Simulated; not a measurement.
# The stack of blue phosphorene under 1T-ZrO2, shifted by a third of the diagonal between two gates, part 2 of 2

How do the bands of the stack of blue phosphorene under 1T-ZrO2, shifted by a third of the diagonal follow a displacement field between two gates?

Plane-wave DFT, LDA, built-in PAW (the session's first sound run).

So far, gap on the k-mesh (eV): step 3 (gated layer, displacement field 0, start network) 1.79; step 5 (displacement field -1.81 V/nm) 1.80; step 6 (displacement field 3.62 V/nm) 1.79; step 7 (displacement field -3.62 V/nm) 1.80; step 8 (displacement field 5.43 V/nm) 1.78.

## 10. A changed input

This step: plane-wave DFT, LDA, built-in PAW, but for the change named below.

A run with a changed input: it repeats the earlier run at 1.81 V/nm with basis.ecutwfc to 36.7 Ry, scf.mixing.preconditioner to kerker_dos and hamiltonian.dispersion to d3bjatm.

input.yaml

```yaml
crystal:
  lattice:
    - [3.2359223237, 0.0, 0.0]
    - [-1.6179611619, 2.802390937, 0.0]
    - [0.0, 0.0, 42.6664823135]
  atoms:
    - { symbol: P, position: [0.6666666667, 0.3333333333, 0.4312518633] }
    - { symbol: P, position: [0.3333333333, 0.6666666667, 0.4601533139] }
    - { symbol: O, position: [0.0, 0.0, 0.5246257728] }
    - { symbol: Zr, position: [0.3333333333, 0.6666666667, 0.5466055998] }
    - { symbol: O, position: [0.6666666667, 0.3333333333, 0.5687481367] }
  periodic: [true, true, false]
  symmetry: { detect: true }
kpoints:
  mp_grid: { grid: [54, 54, 1] }
  band_path:
    path: [[0, 0, 0], [0.5, 0, 0], [0.33333333, 0.33333333, 0], [0, 0, 0]]
    npoints: 16
hamiltonian:
  xc: lda
  dispersion: d3bjatm
scf:
  occupations: { method: fermi_dirac, width: 0.02585 }
  convergence: { dr2_threshold: 1.0e-10 }
  mixing: { preconditioner: kerker_dos }
output:
  forces: true
  eigenvalues: true
  write_potential: true
  write_density: true
  volumetric_format: npy
external_charges:
  - { charge: 0, barrier: 10, axis: 3, height: 28.766, sigma: 0.25 }
  - { charge: -0.009068, axis: 3, height: 30.266, sigma: 0.5 }
  - { charge: 0, barrier: 10, axis: 3, height: 13.9, sigma: 0.25 }
  - { charge: 0.009068, axis: 3, height: 12.4, sigma: 0.5 }
basis:
  ecutwfc: "36.7 Ry"
```

Command:

```
$ dft run input.yaml --threads 4 --pin off --max-ram 6144MiB --backend cpu --events-out ev --progress --plain --runs-dir out
```

Elapsed: 2.8 min, on 4 threads of Arm Neoverse V1, shared host; peak memory 2.5 GiB; 11 min of CPU time.

Numbers from this step:

```yaml
gap_on_the_k_mesh: 1.791 eV
gap_along_the_path: 1.792 eV
smallest_direct_gap_along_the_path: 2.041 eV
gap_the_smaller_of_path_and_mesh: 1.791 eV
potential_beyond_the_upper_barrier_and_gate_less_the_barrier_from_the_fermi_level: 6.565 eV
```

Electronic bands along the path, in eV, zero at the Fermi level of the run, which the smearing sets inside the gap:

```
  point  band 14  band 15  band 16  band 17  band 18  band 19  band 20  band 21
      Γ    -2.81    -1.20    -1.09    -1.09     1.99     1.99     2.96     2.97
halfway    -3.37    -2.76    -2.48    -0.95     1.25     2.20     3.05     3.35
      M    -3.44    -3.30    -3.03    -2.27     0.92     1.80     2.65     3.02
halfway    -3.73    -3.50    -2.98    -2.27     1.65     2.33     3.03     3.29
      K    -3.67    -3.27    -2.75    -2.60     1.09     1.86     3.34     3.39
halfway    -3.85    -3.81    -2.62    -0.93     2.48     2.63     2.74     3.28
      Γ    -2.81    -1.20    -1.09    -1.09     1.99     1.99     2.96     2.97
```

Force by atom:

```
atom  x (eV/Å)  y (eV/Å)  z (eV/Å)   size
  P1     0.000     0.000     0.090  0.090
  P2     0.000     0.000     0.070  0.070
  O3     0.000     0.000    -0.098  0.098
 Zr4     0.000     0.000     0.047  0.047
  O5     0.000     0.000    -0.109  0.109
```

```
                                                                                quantity  this run  earlier run  difference
                                                                 gap along the path (eV)     1.792        1.792      3.6e-5
                                                 smallest direct gap along the path (eV)     2.041        2.041      1.7e-5
                                                                  gap on the k-mesh (eV)     1.791        1.791      3.5e-5
potential beyond the upper barrier and gate, less the barrier, from the Fermi level (eV)     6.565        6.565     -2.5e-4
```

Nothing in the table moves by 0.01 in its unit. The run took 15 SCF cycles against 14.

On this path the gap is indirect, 1.79 eV, with the valence top between K and Γ and the conduction bottom between Γ and M. The least direct gap is 2.04 eV.

## 11. A changed input: hamiltonian.xc = "revpbe" and basis.xc_grid = 2

Another changed input: it repeats the earlier run at 1.81 V/nm with hamiltonian.xc from lda to revpbe and basis.xc_grid to 2.

input.yaml, as its differences from that of step 10:

```diff
@@ -19,4 +19,3 @@
 hamiltonian:
-  xc: lda
-  dispersion: d3bjatm
+  xc: revpbe
 scf:
@@ -24,3 +23,2 @@
   convergence: { dr2_threshold: 1.0e-10 }
-  mixing: { preconditioner: kerker_dos }
 output:
@@ -37,2 +35,2 @@
 basis:
-  ecutwfc: "36.7 Ry"
+  xc_grid: 2
```

The job ended after 2.2 min (4 threads; peak memory 2 GiB).

This step gave:

```yaml
gap_on_the_k_mesh: 1.925 eV
gap_along_the_path: 1.925 eV
smallest_direct_gap_along_the_path: 2.199 eV
gap_the_smaller_of_path_and_mesh: 1.925 eV
potential_beyond_the_upper_barrier_and_gate_less_the_barrier_from_the_fermi_level: 6.149 eV
```

Electronic bands along the path, in eV, zero at the Fermi level of the run, which the smearing sets inside the gap:

```
  point  band 14  band 15  band 16  band 17  band 18  band 19  band 20  band 21
      Γ    -2.73    -1.22    -1.16    -1.16     2.17     2.17     2.94     2.94
halfway    -3.28    -2.67    -2.55    -1.02     1.30     2.39     3.20     3.53
      M    -3.43    -3.30    -2.94    -2.33     0.98     1.97     2.78     3.16
halfway    -3.67    -3.51    -2.90    -2.34     1.76     2.47     3.19     3.38
      K    -3.59    -3.23    -2.84    -2.63     1.14     2.09     3.51     3.56
halfway    -3.84    -3.72    -2.53    -1.01     2.57     2.79     2.94     3.31
      Γ    -2.73    -1.22    -1.16    -1.16     2.17     2.17     2.94     2.94
```

Force by atom:

```
atom  x (eV/Å)  y (eV/Å)  z (eV/Å)   size
  P1     0.000     0.000    -0.364  0.364
  P2     0.000     0.000     0.065  0.065
  O3     0.000     0.000    -0.717  0.717
 Zr4     0.000     0.000     0.248  0.248
  O5     0.000     0.000     0.769  0.769
```

```
                                                                                quantity  this run  earlier run  difference
                                                                 gap along the path (eV)     1.925        1.792        0.13
                                                 smallest direct gap along the path (eV)     2.199        2.041        0.16
                                                                  gap on the k-mesh (eV)     1.925        1.791        0.13
potential beyond the upper barrier and gate, less the barrier, from the Fermi level (eV)     6.149        6.565       -0.42
```

What moves beyond 0.01 in its unit (for the dipole 0.5 % and 5e-5 e·Å): potential beyond the upper barrier and gate, less the barrier, from the Fermi level (-0.416 eV), smallest direct gap along the path (+0.158 eV), gap on the k-mesh (+0.134 eV) and gap along the path (+0.132 eV).

## 12. Outcome

| Property | Result |
| --- | --- |
| gap with uncharged gates | 1.79 eV |
| electrostatic distance between the gates | 11.1 Å |
| geometric distance between the gates | 17.9 Å |
| gap at 5.43 V/nm | 1.78 eV |

**Reading.** The gap goes from 1.79 to 1.78 eV at 5.4 V/nm. The layers screen the field: the voltage is that of a vacuum gap 6.7 Å narrower than the real distance. The gates are charged sheets behind model barriers, not atoms. Gaps are the smaller of those on the path and on the mesh; band edges between these points would make them smaller still. Spin-orbit coupling is left out.

[Logs are printed without paths, hosts, clocks, repeated set-up lines and the standing remarks that a program may print on its own settings, such as how far it seeks lower states.]

[Hosts, paths, dates, database ids (printed as entryN), source tags and the programs' standing remarks are cut or masked in the printed files.]

[Maps of the electrostatic potential energy from the program leave out the sawtooth potential of an applied field or a dipole correction, so their vacuum need not be flat; planar profiles and work functions include it.]
